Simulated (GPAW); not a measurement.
# Settings that the conductance of an In chain with a Cl atom on top of one atom needs, part 3 of 4

How do the numerical settings move the conductance of an In chain with a Cl atom on top of one atom?

GPAW 26.7.0; GPAW LCAO, PAW setups; Landauer transmission from Green's functions with principal layers (ASE), zero bias.

So far, conductance (G₀): step 2 (base settings) 1.60; step 8 (energies [-3, 3, 0.2] eV) 1.56; step 9 (energies [-3, 3, 0.1] eV) 1.60; step 10 (energies [-3, 3, 0.025] eV) 1.61; step 11 (energies [-3, 3, 0.0125] eV) 1.61.

**13. Width of the vacuum box**

The images of the wire across the vacuum must not overlap or polarise each other.

This step: GPAW LCAO, PAW setups; Landauer transmission from Green's functions with principal layers (ASE), zero bias (GPAW 26.7.0).

The cell differs from the one that the last finished run ended in (a 9.000 → 5.000 Å, b 9.000 → 5.000 Å).

File run.py:

```python
import json
import numpy as np
from ase import Atoms
from ase.transport.calculators import TransportCalculator
from gpaw import GPAW, FermiDirac
from gpaw.lcao.tools import get_lcao_hamiltonian
from scipy.linalg import eigh

# The junction with lead layers at both ends, along the third cell vector
device = Atoms(
    ['In', 'In', 'In', 'In', 'In', 'In', 'Cl', 'In', 'In', 'In', 'In', 'In'],
    positions=[
        [2.50000, 2.50000, 1.47500],
        [2.50000, 2.50000, 4.42500],
        [2.50000, 2.50000, 7.37500],
        [2.50000, 2.50000, 10.32500],
        [2.50000, 2.50000, 13.27500],
        [2.50000, 2.50000, 16.22500],
        [4.72080, 2.50000, 16.22500],
        [2.50000, 2.50000, 19.17500],
        [2.50000, 2.50000, 22.12500],
        [2.50000, 2.50000, 25.07500],
        [2.50000, 2.50000, 28.02500],
        [2.50000, 2.50000, 30.97500]],
    cell=[[5.0, 0.0, 0.0], [0.0, 5.0, 0.0], [0.0, 0.0, 32.45]],
    pbc=True)

# One principal layer of the lead: the first 3 atoms of the device
lead = Atoms(
    ['In', 'In', 'In'],
    positions=[
        [2.50000, 2.50000, 1.47500],
        [2.50000, 2.50000, 4.42500],
        [2.50000, 2.50000, 7.37500]],
    cell=[[5.0, 0.0, 0.0], [0.0, 5.0, 0.0], [0.0, 0.0, 8.85]],
    pbc=True)

settings = dict(mode='lcao', basis='szp(dzp)', xc='LDA', h=0.2,
                occupations=FermiDirac(0.1), maxiter=250,
                mixer=dict(beta=0.1, nmaxold=8, weight=100.0),
                convergence=dict(density=0.0001))
energies = np.arange(-3, 3 + 1e-9, 0.075)
eta = 0.0001
n1, n2 = 1, 1
# k and -k transmit alike, so half of the mesh across the current serves
mesh = [(i, j) for i in range(n1) for j in range(n2) if (i, j) <= (-i % n1, -j % n2)]
weights = np.array([1 if (i, j) == (-i % n1, -j % n2) else 2 for i, j in mesh]) / (n1 * n2)

# [... helper functions left out ...]
fermi_lead = ground_state(lead, (1, 1, 13), 'lead.txt')
fermi_device = ground_state(device, (1, 1, 3), 'device.txt')
# [... loop over the mesh left out, but for ...]
        # Shift the lead onto the potential of the device's first layer
        shift = ((H[:, 0, 0] - H0[:, 0, 0]) / S0[0, 0]).real.mean()
# [...]
kT = 8.617333e-5 * 300
bias = [0.1, 0.2, 0.5, 1.0, 1.5, 2.0]
# [... integrals and printing left out ...]
```

Command:

```sh
$ OMP_NUM_THREADS=1 OPENBLAS_NUM_THREADS=2 python run.py
```

The log of the run:

```text
basis functions: device 163, principal layer 42
Fermi level: lead 1.0917 eV, device 1.3003 eV; lead shifted by -0.0005 eV
largest coupling past the next layer 1.84e-06 eV, largest misfit of the first layer 0.035 eV
  E-E_F (eV)   T (one spin)  [channel counts left out]
    -3.000    2.8716e-09
    -2.925    1.3022e-09
    -2.850    7.8724e-10
    -2.775    5.9191e-10
    -2.700    5.3588e-10
    -2.625    5.7826e-10
    -2.550    7.5097e-10
    -2.475    1.2189e-09
    -2.400    2.7319e-09
    -2.325    1.1759e-08
    -2.250    2.0443e-02
    -2.175    1.7700e-01
    -2.100    2.9353e-01
    -2.025    3.8335e-01
    -1.950    4.5450e-01
    -1.875    5.1208e-01
[...]
2.475    1.2898e+00
     2.550    1.3020e+00
     2.625    1.3123e+00
     2.700    1.3200e+00
     2.775    1.3241e+00
     2.850    1.3231e+00
     2.925    1.3149e+00
     3.000    1.2964e+00
conductance at 300 K: 0.91934 G0 a cell; thermopower -4.061 uV/K
current from the zero-bias T(E) at 0.1 V: 7.1141 uA
current from the zero-bias T(E) at 0.2 V: 14.191 uA
current from the zero-bias T(E) at 0.5 V: 35.248 uA
current from the zero-bias T(E) at 1.0 V: 70.086 uA
current from the zero-bias T(E) at 1.5 V: 104.84 uA
current from the zero-bias T(E) at 2.0 V: 139.74 uA
```

Wall time 44 s (2 threads of Arm Neoverse V2, shared host); peak memory 0.61 GiB.

Numbers from this step:

```yaml
conductance: 0.9193 G₀
largest_coupling_past_the_next_principal_layer: 1.84e-6 eV
largest_misfit_of_the_first_principal_layer: 0.03500 eV
shift_that_aligns_the_lead: -5.16e-4 eV
transmission_at_the_fermi_level_one_spin: 0.9257
```

One spin. Transmission, zone mean against energy, zero at the Fermi level:

| energy (eV) | transmission, zone mean |
| --- | --- |
| -3.00 | 2.9e-9 |
| -2.85 | 7.9e-10 |
| -2.70 | 5.4e-10 |
| -2.55 | 7.5e-10 |
| -2.33 | 1.2e-8 |
| -2.17 | 0.177 |
| -2.02 | 0.383 |
| -1.88 | 0.512 |
| -1.73 | 0.599 |
| -1.57 | 0.661 |
| -1.35 | 0.726 |
| -1.20 | 0.757 |
| -1.05 | 0.782 |
| -0.90 | 0.801 |
| -0.75 | 0.816 |
| -0.60 | 0.828 |
| -0.38 | 0.841 |
| -0.23 | 0.847 |
| -0.07 | 0.869 |
| 0.00 | 0.926 |
| 0.07 | 0.955 |
| 0.23 | 0.960 |
| 0.38 | 0.954 |
| 0.60 | 0.965 |
| 0.75 | 0.980 |
| 0.90 | 1.00 |
| 1.05 | 1.03 |
| 1.20 | 1.06 |
| 1.35 | 1.09 |
| 1.57 | 1.13 |
| 1.73 | 1.15 |
| 1.88 | 1.18 |
| 2.02 | 1.20 |
| 2.17 | 1.23 |
| 2.33 | 1.26 |
| 2.55 | 1.30 |
| 2.70 | 1.32 |
| 2.85 | 1.32 |
| 3.00 | 1.30 |

Not self-consistent under bias; the bias window is split evenly. Current through one cell, from the zero-bias transmission against bias:

| bias (V) | current through one cell, from the zero-bias transmission (μA) |
| --- | --- |
| 0.100 | 7.11 |
| 0.200 | 14.2 |
| 0.500 | 35.2 |
| 1.000 | 70.1 |
| 1.500 | 105 |
| 2.000 | 140 |

The conductance, 0.919 G₀, lies 43 % below that of the base run.

**14. Varying the width of the vacuum box, box 6 Å**

The cell differs from the one that the last finished run ended in (a 5.000 → 6.000 Å, b 5.000 → 6.000 Å).

Changes to run.py since step 13:

```diff
@@ -12,15 +12,15 @@
     positions=[
-        [2.50000, 2.50000, 1.47500],
-        [2.50000, 2.50000, 4.42500],
-        [2.50000, 2.50000, 7.37500],
-        [2.50000, 2.50000, 10.32500],
-        [2.50000, 2.50000, 13.27500],
-        [2.50000, 2.50000, 16.22500],
-        [4.72080, 2.50000, 16.22500],
-        [2.50000, 2.50000, 19.17500],
-        [2.50000, 2.50000, 22.12500],
-        [2.50000, 2.50000, 25.07500],
-        [2.50000, 2.50000, 28.02500],
-        [2.50000, 2.50000, 30.97500]],
-    cell=[[5.0, 0.0, 0.0], [0.0, 5.0, 0.0], [0.0, 0.0, 32.45]],
+        [3.00000, 3.00000, 1.47500],
+        [3.00000, 3.00000, 4.42500],
+        [3.00000, 3.00000, 7.37500],
+        [3.00000, 3.00000, 10.32500],
+        [3.00000, 3.00000, 13.27500],
+        [3.00000, 3.00000, 16.22500],
+        [5.22080, 3.00000, 16.22500],
+        [3.00000, 3.00000, 19.17500],
+        [3.00000, 3.00000, 22.12500],
+        [3.00000, 3.00000, 25.07500],
+        [3.00000, 3.00000, 28.02500],
+        [3.00000, 3.00000, 30.97500]],
+    cell=[[6.0, 0.0, 0.0], [0.0, 6.0, 0.0], [0.0, 0.0, 32.45]],
     pbc=True)
@@ -31,6 +31,6 @@
     positions=[
-        [2.50000, 2.50000, 1.47500],
-        [2.50000, 2.50000, 4.42500],
-        [2.50000, 2.50000, 7.37500]],
-    cell=[[5.0, 0.0, 0.0], [0.0, 5.0, 0.0], [0.0, 0.0, 8.85]],
+        [3.00000, 3.00000, 1.47500],
+        [3.00000, 3.00000, 4.42500],
+        [3.00000, 3.00000, 7.37500]],
+    cell=[[6.0, 0.0, 0.0], [0.0, 6.0, 0.0], [0.0, 0.0, 8.85]],
     pbc=True)
```

The log of the run:

```text
basis functions: device 163, principal layer 42
Fermi level: lead -0.6382 eV, device -0.4893 eV; lead shifted by -0.0045 eV
largest coupling past the next layer 1.86e-06 eV, largest misfit of the first layer 0.036 eV
  E-E_F (eV)   T (one spin)  [channel counts left out]
    -3.000    8.9510e-01
    -2.925    8.6332e-01
    -2.850    8.2185e-01
    -2.775    7.6255e-01
    -2.700    6.6710e-01
    -2.625    4.8344e-01
    -2.550    1.8543e-05
    -2.475    7.2584e-06
    -2.400    1.1140e-07
    -2.325    1.3685e-08
    -2.250    4.4269e-09
    -2.175    2.2487e-09
    -2.100    1.5336e-09
    -2.025    1.3168e-09
    -1.950    1.3904e-09
    -1.875    1.8141e-09
[...]
2.475    1.8761e+00
     2.550    1.8891e+00
     2.625    1.9008e+00
     2.700    1.9110e+00
     2.775    1.9194e+00
     2.850    1.9258e+00
     2.925    1.9297e+00
     3.000    1.9301e+00
conductance at 300 K: 1.2747 G0 a cell; thermopower -5.54 uV/K
current from the zero-bias T(E) at 0.1 V: 9.8188 uA
current from the zero-bias T(E) at 0.2 V: 19.334 uA
current from the zero-bias T(E) at 0.5 V: 45.801 uA
current from the zero-bias T(E) at 1.0 V: 88.824 uA
current from the zero-bias T(E) at 1.5 V: 132.56 uA
current from the zero-bias T(E) at 2.0 V: 177.82 uA
```

It took 31 s on 2 threads; peak memory 0.67 GiB.

This step gave:

```
conductance                                    : 1.275 G₀
largest coupling past the next principal layer : 1.86e-6 eV
largest misfit of the first principal layer    : 0.03622 eV
shift that aligns the lead                     : -0.004454 eV
transmission at the Fermi level (one spin)     : 1.307
```

One spin. Table of transmission, zone mean by energy, zero at the Fermi level:

| energy (eV) | transmission, zone mean |
| --- | --- |
| -3.00 | 0.895 |
| -2.77 | 0.763 |
| -2.55 | 1.9e-5 |
| -2.40 | 1.1e-7 |
| -2.17 | 2.2e-9 |
| -1.95 | 1.4e-9 |
| -1.73 | 7.3e-9 |
| -1.57 | 0.132 |
| -1.35 | 0.789 |
| -1.12 | 0.889 |
| -0.90 | 0.926 |
| -0.75 | 0.939 |
| -0.53 | 0.949 |
| -0.30 | 0.954 |
| -0.07 | 1.18 |
| 0.00 | 1.31 |
| 0.07 | 1.31 |
| 0.30 | 1.26 |
| 0.53 | 1.28 |
| 0.75 | 1.36 |
| 0.90 | 1.42 |
| 1.12 | 1.51 |
| 1.35 | 1.59 |
| 1.57 | 1.65 |
| 1.73 | 1.69 |
| 1.95 | 1.75 |
| 2.17 | 1.81 |
| 2.40 | 1.86 |
| 2.55 | 1.89 |
| 2.77 | 1.92 |
| 3.00 | 1.93 |

Not self-consistent under bias; the bias window is split evenly. The current through one cell, from the zero-bias transmission by bias:

| bias (V) | current through one cell, from the zero-bias transmission (μA) |
| --- | --- |
| 0.100 | 9.82 |
| 0.200 | 19.3 |
| 0.500 | 45.8 |
| 1.000 | 88.8 |
| 1.500 | 133 |
| 2.000 | 178 |

The conductance, 1.27 G₀, lies 20 % below that of the base run.

**15. Varying the width of the vacuum box, box 7.5 Å**

The cell differs from the one that the last finished run ended in (a 6.000 → 7.500 Å, b 6.000 → 7.500 Å).

Changes to run.py since step 14:

```diff
@@ -12,15 +12,15 @@
     positions=[
-        [3.00000, 3.00000, 1.47500],
-        [3.00000, 3.00000, 4.42500],
-        [3.00000, 3.00000, 7.37500],
-        [3.00000, 3.00000, 10.32500],
-        [3.00000, 3.00000, 13.27500],
-        [3.00000, 3.00000, 16.22500],
-        [5.22080, 3.00000, 16.22500],
-        [3.00000, 3.00000, 19.17500],
-        [3.00000, 3.00000, 22.12500],
-        [3.00000, 3.00000, 25.07500],
-        [3.00000, 3.00000, 28.02500],
-        [3.00000, 3.00000, 30.97500]],
-    cell=[[6.0, 0.0, 0.0], [0.0, 6.0, 0.0], [0.0, 0.0, 32.45]],
+        [3.75000, 3.75000, 1.47500],
+        [3.75000, 3.75000, 4.42500],
+        [3.75000, 3.75000, 7.37500],
+        [3.75000, 3.75000, 10.32500],
+        [3.75000, 3.75000, 13.27500],
+        [3.75000, 3.75000, 16.22500],
+        [5.97080, 3.75000, 16.22500],
+        [3.75000, 3.75000, 19.17500],
+        [3.75000, 3.75000, 22.12500],
+        [3.75000, 3.75000, 25.07500],
+        [3.75000, 3.75000, 28.02500],
+        [3.75000, 3.75000, 30.97500]],
+    cell=[[7.5, 0.0, 0.0], [0.0, 7.5, 0.0], [0.0, 0.0, 32.45]],
     pbc=True)
@@ -31,6 +31,6 @@
     positions=[
-        [3.00000, 3.00000, 1.47500],
-        [3.00000, 3.00000, 4.42500],
-        [3.00000, 3.00000, 7.37500]],
-    cell=[[6.0, 0.0, 0.0], [0.0, 6.0, 0.0], [0.0, 0.0, 8.85]],
+        [3.75000, 3.75000, 1.47500],
+        [3.75000, 3.75000, 4.42500],
+        [3.75000, 3.75000, 7.37500]],
+    cell=[[7.5, 0.0, 0.0], [0.0, 7.5, 0.0], [0.0, 0.0, 8.85]],
     pbc=True)
```

The log of the run:

```text
basis functions: device 163, principal layer 42
Fermi level: lead -1.9907 eV, device -1.8830 eV; lead shifted by 0.0082 eV
largest coupling past the next layer 1.87e-06 eV, largest misfit of the first layer 0.037 eV
  E-E_F (eV)   T (one spin)  [channel counts left out]
    -3.000    5.5363e-01
    -2.925    5.0661e-01
    -2.850    4.7152e-01
[...]
2.925    2.0272e+00
     3.000    2.0222e+00
conductance at 300 K: 1.532 G0 a cell; thermopower -5.314 uV/K
current from the zero-bias T(E) at 0.1 V: 11.804 uA
current from the zero-bias T(E) at 0.2 V: 23.216 uA
current from the zero-bias T(E) at 0.5 V: 53.913 uA
current from the zero-bias T(E) at 1.0 V: 102.45 uA
current from the zero-bias T(E) at 1.5 V: 152.28 uA
current from the zero-bias T(E) at 2.0 V: 203.83 uA
```

Run time: 25 s. Hardware: 2 threads; peak memory 0.86 GiB.

The conductance, 1.53 G₀, lies 4.4 % below that of the base run.

**16. Width of the vacuum box, box 11 × 11 Å**

The cell differs from the one that the last finished run ended in (a 7.500 → 11.000 Å, b 7.500 → 11.000 Å).

Changes to run.py since step 15:

```diff
@@ -12,15 +12,15 @@
     positions=[
-        [3.75000, 3.75000, 1.47500],
-        [3.75000, 3.75000, 4.42500],
-        [3.75000, 3.75000, 7.37500],
-        [3.75000, 3.75000, 10.32500],
-        [3.75000, 3.75000, 13.27500],
-        [3.75000, 3.75000, 16.22500],
-        [5.97080, 3.75000, 16.22500],
-        [3.75000, 3.75000, 19.17500],
-        [3.75000, 3.75000, 22.12500],
-        [3.75000, 3.75000, 25.07500],
-        [3.75000, 3.75000, 28.02500],
-        [3.75000, 3.75000, 30.97500]],
-    cell=[[7.5, 0.0, 0.0], [0.0, 7.5, 0.0], [0.0, 0.0, 32.45]],
+        [5.50000, 5.50000, 1.47500],
+        [5.50000, 5.50000, 4.42500],
+        [5.50000, 5.50000, 7.37500],
+        [5.50000, 5.50000, 10.32500],
+        [5.50000, 5.50000, 13.27500],
+        [5.50000, 5.50000, 16.22500],
+        [7.72080, 5.50000, 16.22500],
+        [5.50000, 5.50000, 19.17500],
+        [5.50000, 5.50000, 22.12500],
+        [5.50000, 5.50000, 25.07500],
+        [5.50000, 5.50000, 28.02500],
+        [5.50000, 5.50000, 30.97500]],
+    cell=[[11.0, 0.0, 0.0], [0.0, 11.0, 0.0], [0.0, 0.0, 32.45]],
     pbc=True)
@@ -31,6 +31,6 @@
     positions=[
-        [3.75000, 3.75000, 1.47500],
-        [3.75000, 3.75000, 4.42500],
-        [3.75000, 3.75000, 7.37500]],
-    cell=[[7.5, 0.0, 0.0], [0.0, 7.5, 0.0], [0.0, 0.0, 8.85]],
+        [5.50000, 5.50000, 1.47500],
+        [5.50000, 5.50000, 4.42500],
+        [5.50000, 5.50000, 7.37500]],
+    cell=[[11.0, 0.0, 0.0], [0.0, 11.0, 0.0], [0.0, 0.0, 8.85]],
     pbc=True)
```

The log of the run:

```text
basis functions: device 163, principal layer 42
Fermi level: lead -3.0667 eV, device -3.0123 eV; lead shifted by -0.0014 eV
largest coupling past the next layer 1.87e-06 eV, largest misfit of the first layer 0.030 eV
  E-E_F (eV)   T (one spin)  [channel counts left out]
    -3.000    5.4250e-01
    -2.925    4.7325e-01
    -2.850    4.2368e-01
[...]
2.925    2.0534e+00
     3.000    2.0469e+00
conductance at 300 K: 1.6072 G0 a cell; thermopower -4.097 uV/K
current from the zero-bias T(E) at 0.1 V: 12.389 uA
current from the zero-bias T(E) at 0.2 V: 24.39 uA
current from the zero-bias T(E) at 0.5 V: 56.511 uA
current from the zero-bias T(E) at 1.0 V: 106.61 uA
current from the zero-bias T(E) at 1.5 V: 157.91 uA
current from the zero-bias T(E) at 2.0 V: 210.81 uA
```

Elapsed: 33 s, on 2 threads; peak memory 1.6 GiB.

One spin. The transmission, zone mean by energy, zero at the Fermi level:

| energy (eV) | transmission, zone mean |
| --- | --- |
| -3.00 | 0.542 |
| -2.77 | 0.388 |
| -2.55 | 0.313 |
| -2.40 | 0.233 |
| -2.17 | 4.1e-8 |
| -1.95 | 1.9e-7 |
| -1.73 | 2.7e-9 |
| -1.57 | 2.4e-9 |
| -1.35 | 2.0e-8 |
| -1.12 | 0.836 |
| -0.90 | 0.958 |
| -0.75 | 0.975 |
| -0.53 | 0.984 |
| -0.30 | 0.986 |
| -0.07 | 1.54 |
| 0.00 | 1.63 |
| 0.07 | 1.64 |
| 0.30 | 1.59 |
| 0.53 | 1.63 |
| 0.75 | 1.72 |
| 0.90 | 1.79 |
| 1.12 | 1.87 |
| 1.35 | 1.92 |
| 1.57 | 1.96 |
| 1.73 | 1.99 |
| 1.95 | 2.02 |
| 2.17 | 2.04 |
| 2.40 | 2.06 |
| 2.55 | 2.06 |
| 2.77 | 2.06 |
| 3.00 | 2.05 |

The conductance, 1.61 G₀, lies 0.3 % above that of the base run.

**17. Width of the vacuum box, box 13 × 13 Å**

The cell differs from the one that the last finished run ended in (a 11.000 → 13.000 Å, b 11.000 → 13.000 Å).

Changes to run.py since step 16:

```diff
@@ -12,15 +12,15 @@
     positions=[
-        [5.50000, 5.50000, 1.47500],
-        [5.50000, 5.50000, 4.42500],
-        [5.50000, 5.50000, 7.37500],
-        [5.50000, 5.50000, 10.32500],
-        [5.50000, 5.50000, 13.27500],
-        [5.50000, 5.50000, 16.22500],
-        [7.72080, 5.50000, 16.22500],
-        [5.50000, 5.50000, 19.17500],
-        [5.50000, 5.50000, 22.12500],
-        [5.50000, 5.50000, 25.07500],
-        [5.50000, 5.50000, 28.02500],
-        [5.50000, 5.50000, 30.97500]],
-    cell=[[11.0, 0.0, 0.0], [0.0, 11.0, 0.0], [0.0, 0.0, 32.45]],
+        [6.50000, 6.50000, 1.47500],
+        [6.50000, 6.50000, 4.42500],
+        [6.50000, 6.50000, 7.37500],
+        [6.50000, 6.50000, 10.32500],
+        [6.50000, 6.50000, 13.27500],
+        [6.50000, 6.50000, 16.22500],
+        [8.72080, 6.50000, 16.22500],
+        [6.50000, 6.50000, 19.17500],
+        [6.50000, 6.50000, 22.12500],
+        [6.50000, 6.50000, 25.07500],
+        [6.50000, 6.50000, 28.02500],
+        [6.50000, 6.50000, 30.97500]],
+    cell=[[13.0, 0.0, 0.0], [0.0, 13.0, 0.0], [0.0, 0.0, 32.45]],
     pbc=True)
@@ -31,6 +31,6 @@
     positions=[
-        [5.50000, 5.50000, 1.47500],
-        [5.50000, 5.50000, 4.42500],
-        [5.50000, 5.50000, 7.37500]],
-    cell=[[11.0, 0.0, 0.0], [0.0, 11.0, 0.0], [0.0, 0.0, 8.85]],
+        [6.50000, 6.50000, 1.47500],
+        [6.50000, 6.50000, 4.42500],
+        [6.50000, 6.50000, 7.37500]],
+    cell=[[13.0, 0.0, 0.0], [0.0, 13.0, 0.0], [0.0, 0.0, 8.85]],
     pbc=True)
```

The log of the run:

```text
basis functions: device 163, principal layer 42
Fermi level: lead -3.3069 eV, device -3.2658 eV; lead shifted by -0.0010 eV
largest coupling past the next layer 1.87e-06 eV, largest misfit of the first layer 0.030 eV
  E-E_F (eV)   T (one spin)  [channel counts left out]
    -3.000    5.4396e-01
    -2.925    4.7434e-01
    -2.850    4.2449e-01
[...]
2.925    2.0533e+00
     3.000    2.0468e+00
conductance at 300 K: 1.6065 G0 a cell; thermopower -4.154 uV/K
current from the zero-bias T(E) at 0.1 V: 12.385 uA
current from the zero-bias T(E) at 0.2 V: 24.385 uA
current from the zero-bias T(E) at 0.5 V: 56.522 uA
current from the zero-bias T(E) at 1.0 V: 106.63 uA
current from the zero-bias T(E) at 1.5 V: 157.94 uA
current from the zero-bias T(E) at 2.0 V: 210.85 uA
```

The job ended after 37 s (2 threads; peak memory 1.8 GiB).

One spin. Table of transmission, zone mean by energy, zero at the Fermi level:

| energy (eV) | transmission, zone mean |
| --- | --- |
| -3.00 | 0.544 |
| -2.77 | 0.389 |
| -2.55 | 0.313 |
| -2.40 | 0.233 |
| -2.17 | 4.2e-8 |
| -1.95 | 1.9e-7 |
| -1.73 | 2.7e-9 |
| -1.57 | 2.4e-9 |
| -1.35 | 2.0e-8 |
| -1.12 | 0.837 |
| -0.90 | 0.958 |
| -0.75 | 0.975 |
| -0.53 | 0.984 |
| -0.30 | 0.986 |
| -0.07 | 1.54 |
| 0.00 | 1.63 |
| 0.07 | 1.64 |
| 0.30 | 1.58 |
| 0.53 | 1.63 |
| 0.75 | 1.72 |
| 0.90 | 1.79 |
| 1.12 | 1.87 |
| 1.35 | 1.92 |
| 1.57 | 1.96 |
| 1.73 | 1.99 |
| 1.95 | 2.02 |
| 2.17 | 2.04 |
| 2.40 | 2.06 |
| 2.55 | 2.06 |
| 2.77 | 2.06 |
| 3.00 | 2.05 |

The conductance, 1.61 G₀, lies 0.3 % above that of the base run.

**18. Convergence in the width of the vacuum box**

The runs and the base run on one axis.

This step: convergence of the conductance (GPAW 26.7.0).

Table of conductance by width of the vacuum box:

| width of the vacuum box (Å) | conductance (G₀) |
| --- | --- |
| 5.00 | 0.919 |
| 6.00 | 1.27 |
| 7.50 | 1.53 |
| 9.00 | 1.60 |
| 11.00 | 1.61 |
| 13.00 | 1.61 |

(Continued in part 4 of 4.)

[Logs are printed without paths, hosts, clocks, repeated set-up lines and the standing remarks that a program may print on its own settings, such as how far it seeks lower states.]

[Hosts, paths, dates, database ids (printed as entryN), source tags and the programs' standing remarks are cut or masked in the printed files.]
